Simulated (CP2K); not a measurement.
# NEXAFS of 2-methylpyrimidine from linear-response TDDFT, part 2 of 2

Where do the core excitations of 2-methylpyrimidine lie (C K edge), and which settings decide that?

CP2K 2026.2; core excitations of 2-methylpyrimidine by linear-response TDDFT with core-valence separation.

So far. Step 2 (Relaxing the start structure): The optimisation converged. Bond lengths (Å): C1–C2 1.501, C2–N3 1.350, C2–N7 1.349, N3–C4 1.342, C4–C5 1.394, C5–C6 1.394, C6–N7 1.343, C–H 1.089 to 1.101.

### 4. GW2X correction, C K edge

Level of this step: core excitations by linear-response TDDFT with core-valence separation, all-electron GAPW, PBEh(45%), GW2X correction of the core level (CP2K).

Changed: GW2X switched on. The orbitals of the earlier run with this functional and basis are copied in, so most of the SCF is skipped.

Contents of run.inp:

```
&GLOBAL
  PROJECT mol
  RUN_TYPE ENERGY
  PRINT_LEVEL LOW
  PREFERRED_DIAG_LIBRARY SCALAPACK
&END GLOBAL
&FORCE_EVAL
  &DFT
    BASIS_SET_FILE_NAME EMSL_BASIS_SETS
    POTENTIAL_FILE_NAME POTENTIAL
    AUTO_BASIS RI_XAS MEDIUM
    CHARGE 0
    &MGRID
      CUTOFF 300
      REL_CUTOFF 50
      NGRIDS 5
    &END MGRID
    &QS
      METHOD GAPW
    &END QS
    &POISSON
      PERIODIC NONE
      PSOLVER WAVELET
    &END POISSON
    &SCF
      SCF_GUESS RESTART
      EPS_SCF 1.0E-07
      MAX_SCF 60
    &END SCF
    &XC
      &XC_FUNCTIONAL
        &HYB_GGA_XC_PBEH
          _BETA 0.45
        &END HYB_GGA_XC_PBEH
      &END XC_FUNCTIONAL
      &HF
        FRACTION 0.45
        &MEMORY
          MAX_MEMORY 4800
        &END MEMORY
      &END HF
    &END XC
    &XAS_TDP
      &DONOR_STATES
        DEFINE_EXCITED BY_INDEX
        ATOM_LIST 1 2 4 5
        STATE_TYPES 1s 1s 1s 1s
        N_SEARCH 7
        LOCALIZE
      &END DONOR_STATES
      TAMM_DANCOFF T
      N_EXCITED 30
      GRID C 150 200
      &KERNEL
        RI_REGION 3
        &XC_FUNCTIONAL
          &HYB_GGA_XC_PBEH
            _BETA 0.45
          &END HYB_GGA_XC_PBEH
        &END XC_FUNCTIONAL
        &EXACT_EXCHANGE
          FRACTION 0.45
        &END EXACT_EXCHANGE
      &END KERNEL
      &GW2X
      &END GW2X
    &END XAS_TDP
    &LOCALIZE
    &END LOCALIZE
  &END DFT
  &SUBSYS
    &CELL
      ABC 14 14 14
      PERIODIC NONE
    &END CELL
    &TOPOLOGY
      &CENTER_COORDINATES
      &END CENTER_COORDINATES
    &END TOPOLOGY
    &COORD
      C     2.214219   -0.179831    0.109537
      C     0.721889   -0.058776    0.002950
      N     0.207086    1.177653   -0.164335
      C    -1.130999    1.270831   -0.203385
      C    -1.964458    0.159992   -0.085189
      C    -1.329846   -1.072790    0.061587
      N     0.006275   -1.197007    0.107591
      H     2.546432   -1.161747   -0.244634
      H     2.709660    0.622983   -0.446896
      H     2.512330   -0.088449    1.165485
      H    -1.539615    2.276343   -0.334925
      H    -3.048861    0.250057   -0.113588
      H    -1.904113   -1.999258    0.145802
    &END COORD
    &KIND C
      BASIS_SET aug-cc-pVDZ
      POTENTIAL ALL
    &END KIND
    &KIND N
      BASIS_SET aug-cc-pVDZ
      POTENTIAL ALL
    &END KIND
    &KIND H
      BASIS_SET aug-cc-pVDZ
      POTENTIAL ALL
    &END KIND
  &END SUBSYS
&END FORCE_EVAL
```

The run is started by

```console
OMP_NUM_THREADS=2 cp2k.psmp -i run.inp -o run.out
```

Numbers of over 12 decimals in the logs are rounded to 6 here.

Log:

```text
 [... SCF ...]
 Total energy:                                              -303.349873
 [...]
  # Start of calculations for donor state of type 1s for atom   2 of kind C
    The following localized MO(s) have been associated with the donor state(s)
    based on the overlap with the components of a minimal STO basis:
                                             Spin   MO index     overlap(sum)
                                                1          3          0.99767
    The next best overlap for spin 1 is 0.00000 for MO with index    1
    Mulliken population analysis retricted to the associated MO(s) yields:
                                                  Spin  MO index     charge
                                                     1         3      0.998
    - GW2X correction for donor MO with spin  1 and MO index    3:
                             iteration                convergence (eV)
                                     1                       11.540420
                                     2                        2.105270
                                     3                        0.027576
                                     4                        0.000004
      Final GW2X shift for this donor MO (eV):   5.422986
    Calculations done:
    First singlet XAS excitation energy (eV):                287.683113
    Ionization potentials for XPS (GW2X):                    293.579191
  # Start of calculations for donor state of type 1s for atom   4 of kind C
    The following localized MO(s) have been associated with the donor state(s)
    based on the overlap with the components of a minimal STO basis:
                                             Spin   MO index     overlap(sum)
                                                1          5          0.98668
    The next best overlap for spin 1 is 0.00000 for MO with index    1
    Mulliken population analysis retricted to the associated MO(s) yields:
                                                  Spin  MO index     charge
                                                     1         5      0.986
    - GW2X correction for donor MO with spin  1 and MO index    5:
                             iteration                convergence (eV)
[...]
Final GW2X shift for this donor MO (eV):   5.883635
    Calculations done:
    First singlet XAS excitation energy (eV):                287.383393
    Ionization potentials for XPS (GW2X):                    293.439298
  # Computing the RI 3-center Exchange integrals for batch    2(/   2) of 2 atoms of kind: C
  # Start of calculations for donor state of type 1s for atom   1 of kind C
    The following localized MO(s) have been associated with the donor state(s)
    based on the overlap with the components of a minimal STO basis:
                                             Spin   MO index     overlap(sum)
                                                1          7          0.98988
    The next best overlap for spin 1 is 0.00000 for MO with index    1
    Mulliken population analysis retricted to the associated MO(s) yields:
                                                  Spin  MO index     charge
                                                     1         7      0.989
    - GW2X correction for donor MO with spin  1 and MO index    7:
                             iteration                convergence (eV)
[...]
Final GW2X shift for this donor MO (eV):   6.383354
    Calculations done:
    First singlet XAS excitation energy (eV):                289.184599
    Ionization potentials for XPS (GW2X):                    292.130885
  # Start of calculations for donor state of type 1s for atom   5 of kind C
    The following localized MO(s) have been associated with the donor state(s)
    based on the overlap with the components of a minimal STO basis:
                                             Spin   MO index     overlap(sum)
                                                1          6          0.98454
    The next best overlap for spin 1 is 0.00000 for MO with index    1
    Mulliken population analysis retricted to the associated MO(s) yields:
                                                  Spin  MO index     charge
                                                     1         6      0.984
    - GW2X correction for donor MO with spin  1 and MO index    6:
                             iteration                convergence (eV)
[...]
3                        0.028433
                                     4                        0.000005
      Final GW2X shift for this donor MO (eV):   5.761767
    Calculations done:
    First singlet XAS excitation energy (eV):                287.303455
    Ionization potentials for XPS (GW2X):                    292.247941
  !===========================================================================!
  !     End of TDDFPT driven X-rays absorption spectroscopy calculations      !
  !===========================================================================!
 ENERGY| Total FORCE_EVAL ( QS ) energy [hartree]           -301.754282
```

The job ended after 50 s (2 threads of Arm Neoverse V1, shared host; peak memory 2.8 GiB; 90 s of CPU time).

The closing ENERGY line (-301.754 Ha) differs from the SCF total energy (-303.350 Ha); it is printed after the GW2X step and isn't used here.

Against PBEh(45%) in aug-cc-pVDZ, the leading lines move by +6.39 eV (C1, to 291.15), +5.42 eV (C2, to 287.68), +5.88 eV (C4, to 287.38) and +5.76 eV (C5, to 287.30).

```csv
atom,GW2X shift (eV),core ionisation energy (eV),leading line (eV),term value (eV)
C1,6.38,292.13,291.15,0.98
C2,5.42,293.58,287.68,5.90
C4,5.88,293.44,287.38,6.06
C5,5.76,292.25,287.30,4.95
```

### 5. Another functional, C K edge

Changed: functional from PBEh(45%) to PBE0.

Contents of run.inp:

```
&GLOBAL
  PROJECT mol
  RUN_TYPE ENERGY
  PRINT_LEVEL LOW
  PREFERRED_DIAG_LIBRARY SCALAPACK
&END GLOBAL
&FORCE_EVAL
  &DFT
    BASIS_SET_FILE_NAME EMSL_BASIS_SETS
    POTENTIAL_FILE_NAME POTENTIAL
    AUTO_BASIS RI_XAS MEDIUM
    CHARGE 0
    &MGRID
      CUTOFF 300
      REL_CUTOFF 50
      NGRIDS 5
    &END MGRID
    &QS
      METHOD GAPW
    &END QS
    &POISSON
      PERIODIC NONE
      PSOLVER WAVELET
    &END POISSON
    &SCF
      SCF_GUESS ATOMIC
      EPS_SCF 1.0E-07
      MAX_SCF 60
    &END SCF
    &XC
      &XC_FUNCTIONAL
        &HYB_GGA_XC_PBEH
        &END HYB_GGA_XC_PBEH
      &END XC_FUNCTIONAL
      &HF
        FRACTION 0.25
        &MEMORY
          MAX_MEMORY 4800
        &END MEMORY
      &END HF
    &END XC
    &XAS_TDP
      &DONOR_STATES
        DEFINE_EXCITED BY_INDEX
        ATOM_LIST 1 2 4 5
        STATE_TYPES 1s 1s 1s 1s
        N_SEARCH 7
        LOCALIZE
      &END DONOR_STATES
      TAMM_DANCOFF T
      N_EXCITED 30
      GRID C 150 200
      &KERNEL
        RI_REGION 3
        &XC_FUNCTIONAL
          &HYB_GGA_XC_PBEH
          &END HYB_GGA_XC_PBEH
        &END XC_FUNCTIONAL
        &EXACT_EXCHANGE
          FRACTION 0.25
        &END EXACT_EXCHANGE
      &END KERNEL
    &END XAS_TDP
    &LOCALIZE
    &END LOCALIZE
  &END DFT
  &SUBSYS
    &CELL
      ABC 14 14 14
      PERIODIC NONE
    &END CELL
    &TOPOLOGY
      &CENTER_COORDINATES
      &END CENTER_COORDINATES
    &END TOPOLOGY
    &COORD
      C     2.214219   -0.179831    0.109537
      C     0.721889   -0.058776    0.002950
      N     0.207086    1.177653   -0.164335
      C    -1.130999    1.270831   -0.203385
      C    -1.964458    0.159992   -0.085189
      C    -1.329846   -1.072790    0.061587
      N     0.006275   -1.197007    0.107591
      H     2.546432   -1.161747   -0.244634
      H     2.709660    0.622983   -0.446896
      H     2.512330   -0.088449    1.165485
      H    -1.539615    2.276343   -0.334925
      H    -3.048861    0.250057   -0.113588
      H    -1.904113   -1.999258    0.145802
    &END COORD
    &KIND C
      BASIS_SET aug-cc-pVDZ
      POTENTIAL ALL
    &END KIND
    &KIND N
      BASIS_SET aug-cc-pVDZ
      POTENTIAL ALL
    &END KIND
    &KIND H
      BASIS_SET aug-cc-pVDZ
      POTENTIAL ALL
    &END KIND
  &END SUBSYS
&END FORCE_EVAL
```

Log:

```text
 [... SCF ...]
 Total energy:                                              -303.327362
 [...]
  # Start of calculations for donor state of type 1s for atom   2 of kind C
    The following localized MO(s) have been associated with the donor state(s)
    based on the overlap with the components of a minimal STO basis:
                                             Spin   MO index     overlap(sum)
                                                1          3          0.99724
[...]
Mulliken population analysis retricted to the associated MO(s) yields:
                                                  Spin  MO index     charge
                                                     1         6      0.980
    Calculations done:
    First singlet XAS excitation energy (eV):                275.837248
  !===========================================================================!
  !     End of TDDFPT driven X-rays absorption spectroscopy calculations      !
  !===========================================================================!
 ENERGY| Total FORCE_EVAL ( QS ) energy [hartree]           -303.327362
```

Elapsed: 2 min, on 2 threads; peak memory 2.7 GiB; 3.5 min of CPU time.

Against PBEh(45%) in aug-cc-pVDZ, the leading lines move by -6.59 eV (C1, to 278.17), -5.29 eV (C2, to 276.97), -5.44 eV (C4, to 276.06) and -5.70 eV (C5, to 275.84); the strength of C1's goes from 0.0196 to 0.0039, so the two may not be the same state. The next line of C1 over the strength cut lies 0.09 eV higher, against 0.01.

### 6. Another basis, C K edge

Changed: basis from aug-cc-pVDZ to 6-311G**.

Contents of run.inp:

```
&GLOBAL
  PROJECT mol
  RUN_TYPE ENERGY
  PRINT_LEVEL LOW
  PREFERRED_DIAG_LIBRARY SCALAPACK
&END GLOBAL
&FORCE_EVAL
  &DFT
    BASIS_SET_FILE_NAME EMSL_BASIS_SETS
    POTENTIAL_FILE_NAME POTENTIAL
    AUTO_BASIS RI_XAS MEDIUM
    CHARGE 0
    &MGRID
      CUTOFF 300
      REL_CUTOFF 50
      NGRIDS 5
    &END MGRID
    &QS
      METHOD GAPW
    &END QS
    &POISSON
      PERIODIC NONE
      PSOLVER WAVELET
    &END POISSON
    &SCF
      SCF_GUESS ATOMIC
      EPS_SCF 1.0E-07
      MAX_SCF 60
    &END SCF
    &XC
      &XC_FUNCTIONAL
        &HYB_GGA_XC_PBEH
          _BETA 0.45
        &END HYB_GGA_XC_PBEH
      &END XC_FUNCTIONAL
      &HF
        FRACTION 0.45
        &MEMORY
          MAX_MEMORY 4800
        &END MEMORY
      &END HF
    &END XC
    &XAS_TDP
      &DONOR_STATES
        DEFINE_EXCITED BY_INDEX
        ATOM_LIST 1 2 4 5
        STATE_TYPES 1s 1s 1s 1s
        N_SEARCH 7
        LOCALIZE
      &END DONOR_STATES
      TAMM_DANCOFF T
      N_EXCITED 30
      GRID C 150 200
      &KERNEL
        RI_REGION 3
        &XC_FUNCTIONAL
          &HYB_GGA_XC_PBEH
            _BETA 0.45
          &END HYB_GGA_XC_PBEH
        &END XC_FUNCTIONAL
        &EXACT_EXCHANGE
          FRACTION 0.45
        &END EXACT_EXCHANGE
      &END KERNEL
    &END XAS_TDP
    &LOCALIZE
    &END LOCALIZE
  &END DFT
  &SUBSYS
    &CELL
      ABC 14 14 14
      PERIODIC NONE
    &END CELL
    &TOPOLOGY
      &CENTER_COORDINATES
      &END CENTER_COORDINATES
    &END TOPOLOGY
    &COORD
      C     2.214219   -0.179831    0.109537
      C     0.721889   -0.058776    0.002950
      N     0.207086    1.177653   -0.164335
      C    -1.130999    1.270831   -0.203385
      C    -1.964458    0.159992   -0.085189
      C    -1.329846   -1.072790    0.061587
      N     0.006275   -1.197007    0.107591
      H     2.546432   -1.161747   -0.244634
      H     2.709660    0.622983   -0.446896
      H     2.512330   -0.088449    1.165485
      H    -1.539615    2.276343   -0.334925
      H    -3.048861    0.250057   -0.113588
      H    -1.904113   -1.999258    0.145802
    &END COORD
    &KIND C
      BASIS_SET 6-311G**
      POTENTIAL ALL
    &END KIND
    &KIND N
      BASIS_SET 6-311G**
      POTENTIAL ALL
    &END KIND
    &KIND H
      BASIS_SET 6-311G**
      POTENTIAL ALL
    &END KIND
  &END SUBSYS
&END FORCE_EVAL
```

Log:

```text
 [... SCF ...]
 Total energy:                                              -303.376259
 [...]
  # Start of calculations for donor state of type 1s for atom   2 of kind C
    The following localized MO(s) have been associated with the donor state(s)
    based on the overlap with the components of a minimal STO basis:
                                             Spin   MO index     overlap(sum)
                                                1          3          1.00011
[...]
Mulliken population analysis retricted to the associated MO(s) yields:
                                                  Spin  MO index     charge
                                                     1         6      1.000
    Calculations done:
    First singlet XAS excitation energy (eV):                281.257756
  !===========================================================================!
  !     End of TDDFPT driven X-rays absorption spectroscopy calculations      !
  !===========================================================================!
 ENERGY| Total FORCE_EVAL ( QS ) energy [hartree]           -303.376259
```

Elapsed: 67 s, on 2 threads; peak memory 1.8 GiB.

Against PBEh(45%) in aug-cc-pVDZ, the leading lines move by +0.37 eV (C1, to 285.13), -0.22 eV (C2, to 282.04), -0.25 eV (C4, to 281.25) and -0.28 eV (C5, to 281.26); the strength of C1's goes from 0.0196 to 0.0391. The next line of C1 over the strength cut lies 0.08 eV higher, against 0.01.

```csv
atom,energy (eV),states,"strength, one atom"
C1 (bonded to C and 3 H),284.44,1,0.0130
,285.13,1,0.0391
,285.21,1,0.0420
,286.38,1,0.0027
C2 (bonded to C and 2 N),282.04,1,0.0662
,288.84,1,0.0108
,288.96,1,0.0040
,289.71,1,0.0232
"C4 (bonded to C, N and H), 2 alike",281.25,1,0.0608
,285.93,1,0.0242
,287.80,1,0.0022
,288.35,1,0.0067
C5 (bonded to 2 C and H),281.26,1,0.0508
,284.66,1,0.0225
,286.93,1,0.0021
,287.15,1,0.0015
```

### 7. Full TDDFT, C K edge

Changed: the Tamm–Dancoff approximation dropped. The orbitals of the earlier run with this functional and basis are copied in, so most of the SCF is skipped.

Contents of run.inp:

```
&GLOBAL
  PROJECT mol
  RUN_TYPE ENERGY
  PRINT_LEVEL LOW
  PREFERRED_DIAG_LIBRARY SCALAPACK
&END GLOBAL
&FORCE_EVAL
  &DFT
    BASIS_SET_FILE_NAME EMSL_BASIS_SETS
    POTENTIAL_FILE_NAME POTENTIAL
    AUTO_BASIS RI_XAS MEDIUM
    CHARGE 0
    &MGRID
      CUTOFF 300
      REL_CUTOFF 50
      NGRIDS 5
    &END MGRID
    &QS
      METHOD GAPW
    &END QS
    &POISSON
      PERIODIC NONE
      PSOLVER WAVELET
    &END POISSON
    &SCF
      SCF_GUESS RESTART
      EPS_SCF 1.0E-07
      MAX_SCF 60
    &END SCF
    &XC
      &XC_FUNCTIONAL
        &HYB_GGA_XC_PBEH
          _BETA 0.45
        &END HYB_GGA_XC_PBEH
      &END XC_FUNCTIONAL
      &HF
        FRACTION 0.45
        &MEMORY
          MAX_MEMORY 4800
        &END MEMORY
      &END HF
    &END XC
    &XAS_TDP
      &DONOR_STATES
        DEFINE_EXCITED BY_INDEX
        ATOM_LIST 1 2 4 5
        STATE_TYPES 1s 1s 1s 1s
        N_SEARCH 7
        LOCALIZE
      &END DONOR_STATES
      TAMM_DANCOFF F
      N_EXCITED 30
      GRID C 150 200
      &KERNEL
        RI_REGION 3
        &XC_FUNCTIONAL
          &HYB_GGA_XC_PBEH
            _BETA 0.45
          &END HYB_GGA_XC_PBEH
        &END XC_FUNCTIONAL
        &EXACT_EXCHANGE
          FRACTION 0.45
        &END EXACT_EXCHANGE
      &END KERNEL
    &END XAS_TDP
    &LOCALIZE
    &END LOCALIZE
  &END DFT
  &SUBSYS
    &CELL
      ABC 14 14 14
      PERIODIC NONE
    &END CELL
    &TOPOLOGY
      &CENTER_COORDINATES
      &END CENTER_COORDINATES
    &END TOPOLOGY
    &COORD
      C     2.214219   -0.179831    0.109537
      C     0.721889   -0.058776    0.002950
      N     0.207086    1.177653   -0.164335
      C    -1.130999    1.270831   -0.203385
      C    -1.964458    0.159992   -0.085189
      C    -1.329846   -1.072790    0.061587
      N     0.006275   -1.197007    0.107591
      H     2.546432   -1.161747   -0.244634
      H     2.709660    0.622983   -0.446896
      H     2.512330   -0.088449    1.165485
      H    -1.539615    2.276343   -0.334925
      H    -3.048861    0.250057   -0.113588
      H    -1.904113   -1.999258    0.145802
    &END COORD
    &KIND C
      BASIS_SET aug-cc-pVDZ
      POTENTIAL ALL
    &END KIND
    &KIND N
      BASIS_SET aug-cc-pVDZ
      POTENTIAL ALL
    &END KIND
    &KIND H
      BASIS_SET aug-cc-pVDZ
      POTENTIAL ALL
    &END KIND
  &END SUBSYS
&END FORCE_EVAL
```

Log:

```text
 [... SCF ...]
 Total energy:                                              -303.349873
 [...]
  # Start of calculations for donor state of type 1s for atom   2 of kind C
    The following localized MO(s) have been associated with the donor state(s)
    based on the overlap with the components of a minimal STO basis:
                                             Spin   MO index     overlap(sum)
                                                1          3          0.99767
[...]
Mulliken population analysis retricted to the associated MO(s) yields:
                                                  Spin  MO index     charge
                                                     1         6      0.984
    Calculations done:
    First singlet XAS excitation energy (eV):                281.540922
  !===========================================================================!
  !     End of TDDFPT driven X-rays absorption spectroscopy calculations      !
  !===========================================================================!
 ENERGY| Total FORCE_EVAL ( QS ) energy [hartree]           -303.349873
```

It took 47 s on 2 threads; peak memory 2.6 GiB; 84 s of CPU time.

Against PBEh(45%) in aug-cc-pVDZ, the leading lines stay where they were.

### 8. The C K edge level by level

```csv
level,exact exchange (%),C1 (eV),C2 (eV),C4 (eV),C5 (eV)
PBE0,25,278.17*,276.97,276.06,275.84
PBEh(45%),45,284.76*,282.26,281.50,281.54
PBEh(45%) + GW2X,45,291.15*,287.68,287.38,287.30
```

Leading lines; a star marks one with a weaker line over the strength cut below it.

### 9. What came out

| Item | Value |
| --- | --- |
| C 1s ionisation energy, PBEh(45%) + GW2X | C1 292.13, C2 293.58, C4 293.44 and C5 292.25 eV |
| C K edge, leading lines, PBEh(45%) + GW2X | C1 291.15 eV, C2 287.68 eV, C4 287.38 eV and C5 287.30 eV |

At PBEh(45%) + GW2X the leading lines run from C5 (bonded to 2 C and H) to C1 (bonded to C and 3 H) over 3.85 eV. Lines are vertical, at one geometry, with no vibrational structure. GW2X ionisation energies and lines can be off by 1 to 2 eV either way, and a good line position may hide errors that cancel. These values hold no scalar relativity, about 0.1 eV for C 1s. Rydberg lines, and the discretised continuum above threshold, depend on the basis and the box.

[Banner, clock and machine lines of the logs are left out without a mark of their own.]

[Logs are printed without paths, hosts, clocks, repeated set-up lines and the standing remarks that a program may print on its own settings, such as how far it seeks lower states.]

[Hosts, paths, dates, database ids (printed as entryN), source tags and the programs' standing remarks are cut or masked in the printed files.]
